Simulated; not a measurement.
# Simulated STM of Pb(210), part 3 of 3

What would an STM show on Pb(210) at several biases?

Plane-wave DFT, PBE-D3(BJ), built-in PAW (the session's first sound run).

So far, work function, upper face (eV): step 2 (relaxing the slab) 3.75; step 3 (images and spectra) 3.78.

### Step 4. The same run with other settings

Level of this step: plane-wave DFT, PBE-D3(BJ), built-in PAW; Tersoff-Hamann images.

A run with a changed input: it repeats the earlier run that gave the images with kpoints.mp_grid.grid from [14, 12, 1] to [4, 3, 1]; its output block differs too.

The input, input.yaml:

```yaml
crystal:
  lattice:
    - [4.95, 0.0, 0.0]
    - [-2.475, 5.53426824, 0.0]
    - [0.0, 0.0, 25.8548291909]
  atoms:
    - { symbol: Pb, position: [0.1, 0.2, 0.3287586987] }
    - { symbol: Pb, position: [0.8, 0.6, 0.371569024] }
    - { symbol: Pb, position: [0.5, 0.0, 0.4143793494] }
    - { symbol: Pb, position: [0.2007253157, 0.3975902398, 0.4529317817] }
    - { symbol: Pb, position: [0.9037047437, 0.7979095513, 0.5001841387] }
    - { symbol: Pb, position: [0.6061231564, 0.1983912352, 0.5445223703] }
    - { symbol: Pb, position: [0.3094987379, 0.6002572615, 0.5856511322] }
    - { symbol: Pb, position: [0.0117547243, 0.0064522835, 0.6288416603] }
    - { symbol: Pb, position: [0.7183431323, 0.4139502329, 0.6669684149] }
kpoints:
  mp_grid: { grid: [4, 3, 1] }
hamiltonian:
  xc: pbe
  dispersion: d3bj
scf:
  occupations: { method: fermi_dirac, width: 0.05 }
  convergence: { dr2_threshold: 1.0e-09 }
  n_extra_bands: 20
efield:
  axis: 3
  dipole_correction: true
  ramp_position: 0.97
  ramp_width: 0.06
output:
  band_densities: [{ e_range: [-0.7, 0] }, { e_range: [0, 0.7] }]
  write_potential: true
  write_density: true
  volumetric_format: npy
```

Run with:

```sh
dft run input.yaml --threads 4 --pin off --max-ram 6144MiB --backend cpu --events-out ev --progress --plain --runs-dir out
```

Numbers of over 12 decimals in the logs are rounded to 6 here.

The log of the run:

```text
[...]
Crystal: 9 atoms, lattice volume = 708.283 Å³
Basis set: ecut = 420 eV, 13821 PW (Γ)
Bands: 83, of which v1, the nominal top of the filled ones, is band 63 counted from 1 (62 counted from 0)
Symmetry: 1 space group operations
[...]
k-points: 7 of 12 (time reversal used)
[...]
SCF iter   1: F=—  HF=-107159.245799 eV  |F-HF|=—  |Δ(HF+E_count)|=         —  Δρ=1.14e-3  dr2=2.88e-2  ethr=1.77e-3  p=-0.004 e·Å  D=-1.06e-3 V/Å  ΔV_dip=0.03 eV  dr2_dipole=1.75e-5  V_vac-E_F(+/−)=3.71/3.68 eV  ⟨swp⟩=6.6  Hψ=2405  notcnv=0  defer=41
[...]
SCF iter   9: F=-107159.247785 eV  HF=-107159.247785 eV  |F-HF|=3.78e-10  |Δ(HF+E_count)|=    0.00e0  Δρ=2.37e-7  dr2=6.01e-10  ethr=1.00e-12  p=-0.003 e·Å  D=-8.94e-4 V/Å  ΔV_dip=0.02 eV  dr2_dipole=1.23e-11  V_vac-E_F(+/−)=3.83/3.81 eV  ⟨swp⟩=12.3  Hψ=3181  notcnv=0
SCF 1 converged in 9 iterations: F = -107159.247785 eV  dr2 = 6.01e-10
[...]
SCF converged after 9 iterations
Free energy (F): -107159.247785 eV
[...]
Internal energy: -107159.193872 eV  (E = F + TS)
E sigma→0 (E₀):  -107159.220829 eV
Entropy (-TS):   -0.053913 eV (-5.990 meV/atom)
Fermi energy:    1.836165 eV
Dipole field:    D = -0.000896 V/Å  (p = -0.003507 e·Å, saw-weighted, corrected)
Work function:   Φ+ = 3.8317 eV   Φ− = 3.8085 eV
[...]
--- Band table (eV; the first three rows and the last of 7) ---
  k-point 0: bands = [... 59 lower, 0.6375, 0.8454, 0.9758, 1.2985, 1.5544, 1.7728, 2.4088, 2.7972, ... 16 higher]
  k-point 1: bands = [... 59 lower, 1.0190, 1.6605, 1.9434, 1.9523, 2.4056, 2.7987, 3.0175, 3.0808, ... 16 higher]
  k-point 2: bands = [... 59 lower, 0.1617, 0.5357, 1.4621, 1.5205, 1.7203, 2.6363, 2.8239, 3.3550, ... 16 higher]
  k-point 6: bands = [... 59 lower, 0.5609, 0.5929, 0.8793, 1.4352, 1.8090, 2.6069, 2.9973, 3.3693, ... 16 higher]
--- Band densities, each state counted as filled ---
  window                                       electrons  max residual (eV)  cut levels
  e_range: [-0.7, 0]                            3.833333             4.3e-6           0
  e_range: [0, 0.7]                             2.666667             4.3e-4           0
```

Wall time 17 s (4 threads of Arm Neoverse V1, shared host); peak memory 1.5 GiB; 65 s of CPU time.

| quantity | this run | earlier run | difference |
| --- | --- | --- | --- |
| work function, upper face (eV) | 3.832 | 3.777 | 0.054 |
| work function, lower face (eV) | 3.809 | 3.753 | 0.055 |
| dipole along the normal (e·Å) | -0.003507 | -0.003658 | 1.5e-4 |
| decay constant at -0.7 V (Å⁻¹) | 1.075 | 1.070 | 0.0048 |
| corrugation at -0.7 V, setpoint from 3 Å (Å) | 0.9817 | 1.115 | -0.13 |
| decay constant at +0.7 V (Å⁻¹) | 0.9783 | 0.9805 | -0.0023 |
| corrugation at +0.7 V, setpoint from 3 Å (Å) | 1.343 | 1.170 | 0.17 |

What moves beyond 0.01 in its unit (for the dipole 0.5 % and 5e-5 e·Å, for corrugations under 0.1 Å a tenth of their size): corrugation at +0.7 V, setpoint from 3 Å (+0.172 Å), corrugation at -0.7 V, setpoint from 3 Å (-0.134 Å), work function, lower face (+0.0553 eV), work function, upper face (+0.0544 eV) and dipole along the normal (+0.00015 e·Å).

The change shows in the results, which are not taken further.

### Step 5. The same run with other settings

Another changed input: it repeats the earlier run that gave the images with efield.dipole_correction from true to false and efield.amplitude to -0.3; its output block differs too.

Changes to input.yaml since step 4:

```diff
@@ -16,3 +16,3 @@
 kpoints:
-  mp_grid: { grid: [4, 3, 1] }
+  mp_grid: { grid: [14, 12, 1] }
 hamiltonian:
@@ -26,5 +26,6 @@
   axis: 3
-  dipole_correction: true
+  dipole_correction: false
   ramp_position: 0.97
   ramp_width: 0.06
+  amplitude: -0.3
 output:
```

The log of the run:

```text
[...]
Crystal: 9 atoms, lattice volume = 708.283 Å³
Basis set: ecut = 420 eV, 13821 PW (Γ)
Bands: 83, of which v1, the nominal top of the filled ones, is band 63 counted from 1 (62 counted from 0)
Symmetry: 1 space group operations
[...]
k-points: 86 of 168 (time reversal used)
[...]
SCF iter   1: F=—  HF=-107162.012191 eV  |F-HF|=—  |Δ(HF+E_count)|=         —  Δρ=1.26e-2  dr2=7.41e1  ethr=1.77e-3  p=-0.004 e·Å  V_vac-E_F(+/−)=0.37/7.13 eV  ⟨swp⟩=8.1  Hψ=31440  notcnv=0  defer=271
[...]
SCF iter  11: F=-107159.320663 eV  HF=-107159.320663 eV  |F-HF|=0.00e0  |Δ(HF+E_count)|=   2.68e-9  Δρ=2.48e-7  dr2=6.26e-10  ethr=1.00e-12  p=-0.949 e·Å  V_vac-E_F(+/−)=1.02/6.99 eV  ⟨swp⟩=15.8  Hψ=38320  notcnv=0
SCF 1 converged in 11 iterations: F = -107159.320663 eV  dr2 = 6.26e-10
[...]
SCF converged after 11 iterations
Free energy (F): -107159.320663 eV
[...]
Internal energy: -107159.273357 eV  (E = F + TS)
E sigma→0 (E₀):  -107159.297010 eV
Entropy (-TS):   -0.047306 eV (-5.256 meV/atom)
Fermi energy:    1.883433 eV
Dipole field:    D = -0.242486 V/Å  (p = -0.949143 e·Å, saw-weighted)
Work function:   not extracted (applied field tilts the vacuum); planar V_es + V_field profile in the machine report
[...]
--- Band table (eV; the first three rows and the last of 86) ---
  k-point 0: bands = [... 59 lower, 0.5974, 0.8162, 0.9308, 1.2629, 1.5204, 1.7260, 2.3716, 2.7720, ... 16 higher]
  k-point 1: bands = [... 59 lower, 0.8754, 0.9547, 1.0082, 1.0743, 1.6463, 2.0298, 2.3498, 2.6173, ... 16 higher]
  k-point 2: bands = [... 59 lower, 0.6874, 0.8296, 1.2154, 1.6180, 1.9633, 2.3208, 2.3698, 2.5538, ... 16 higher]
  k-point 85: bands = [... 59 lower, 0.4420, 1.0412, 1.4901, 1.5502, 2.1189, 2.1509, 2.4911, 2.6603, ... 16 higher]
--- Band densities, each state counted as filled ---
  window                                       electrons  max residual (eV)  cut levels
  e_range: [-0.7, 0]                            3.940476             3.9e-6           0
  e_range: [0, 0.7]                             3.690476             3.3e-4           0
```

The job ended after 4.1 min (4 threads; peak memory 5 GiB).

| quantity | this run | earlier run | difference |
| --- | --- | --- | --- |
| dipole along the normal (e·Å) | -0.9491 | -0.003658 | -0.95 |
| decay constant at -0.7 V (Å⁻¹) | 0.7832 | 1.070 | -0.29 |
| corrugation at -0.7 V, setpoint from 3 Å (Å) | 1.262 | 1.115 | 0.15 |
| decay constant at +0.7 V (Å⁻¹) | 0.6397 | 0.9805 | -0.34 |
| corrugation at +0.7 V, setpoint from 3 Å (Å) | 1.389 | 1.170 | 0.22 |

The applied field differs between the two, so the dipoles differ in any case.

With the dipole correction off, the periodic images add a field of their own to the typed one.

Besides the dipole, what moves beyond 0.01 in its unit (for the dipole 0.5 % and 5e-5 e·Å, for corrugations under 0.1 Å a tenth of their size): decay constant at +0.7 V (-0.341 Å⁻¹), decay constant at -0.7 V (-0.287 Å⁻¹), corrugation at +0.7 V, setpoint from 3 Å (+0.219 Å) and corrugation at -0.7 V, setpoint from 3 Å (+0.147 Å).

These numbers are not those of the isolated slab.

### Step 6. Summary of results

```yaml
work_function: 3.78 eV
filled_states_sample_bias_minus_0p2_v_setpoint_the_mean_density_at_3_a: corrugation 1.3 Å, highest over Pb
filled_states_sample_bias_minus_0p2_v_setpoint_the_mean_density_at_5_a: corrugation 0.60 Å, highest over Pb
filled_states_sample_bias_minus_0p7_v_setpoint_the_mean_density_at_3_a: corrugation 1.1 Å, highest over Pb
filled_states_sample_bias_minus_0p7_v_setpoint_the_mean_density_at_5_a: corrugation 0.44 Å, highest over Pb
filled_states_sample_bias_minus_1p5_v_setpoint_the_mean_density_at_3_a: corrugation 1.1 Å, highest over Pb
filled_states_sample_bias_minus_1p5_v_setpoint_the_mean_density_at_5_a: corrugation 0.46 Å, highest over Pb
empty_states_sample_bias_plus_0p2_v_setpoint_the_mean_density_at_3_a: corrugation 1.6 Å, highest over Pb
empty_states_sample_bias_plus_0p2_v_setpoint_the_mean_density_at_5_a: corrugation 0.56 Å, highest over Pb
empty_states_sample_bias_plus_0p7_v_setpoint_the_mean_density_at_3_a: corrugation 1.2 Å, highest over Pb
empty_states_sample_bias_plus_0p7_v_setpoint_the_mean_density_at_5_a: corrugation 0.48 Å, highest over Pb
empty_states_sample_bias_plus_1p5_v_setpoint_the_mean_density_at_3_a: corrugation 1.1 Å, highest over Pb
empty_states_sample_bias_plus_1p5_v_setpoint_the_mean_density_at_5_a: corrugation 0.43 Å, highest over Pb
```

**Reading.** The bright spots lie over Pb in the filled states and over Pb in the empty states, with corrugations from 0.43 to 1.6 Å. Between 3 and 5 Å the density falls as exp(−2κz) with κ from 0.91 to 1.11 Å⁻¹, so the current drops by a factor of 6.1 to 9.2 per ångström. On this stepped face the corrugation is mostly the profile of the step. The Tersoff-Hamann model takes an s-wave tip and leaves out forces between tip and sample. The in-plane cell was held at the value typed in, not relaxed. Spin-orbit coupling is left out, which matters for the bands of elements this heavy.

[Logs are printed without paths, hosts, clocks, repeated set-up lines and the standing remarks that a program may print on its own settings, such as how far it seeks lower states.]

[Hosts, paths, dates, database ids (printed as entryN), source tags and the programs' standing remarks are cut or masked in the printed files.]
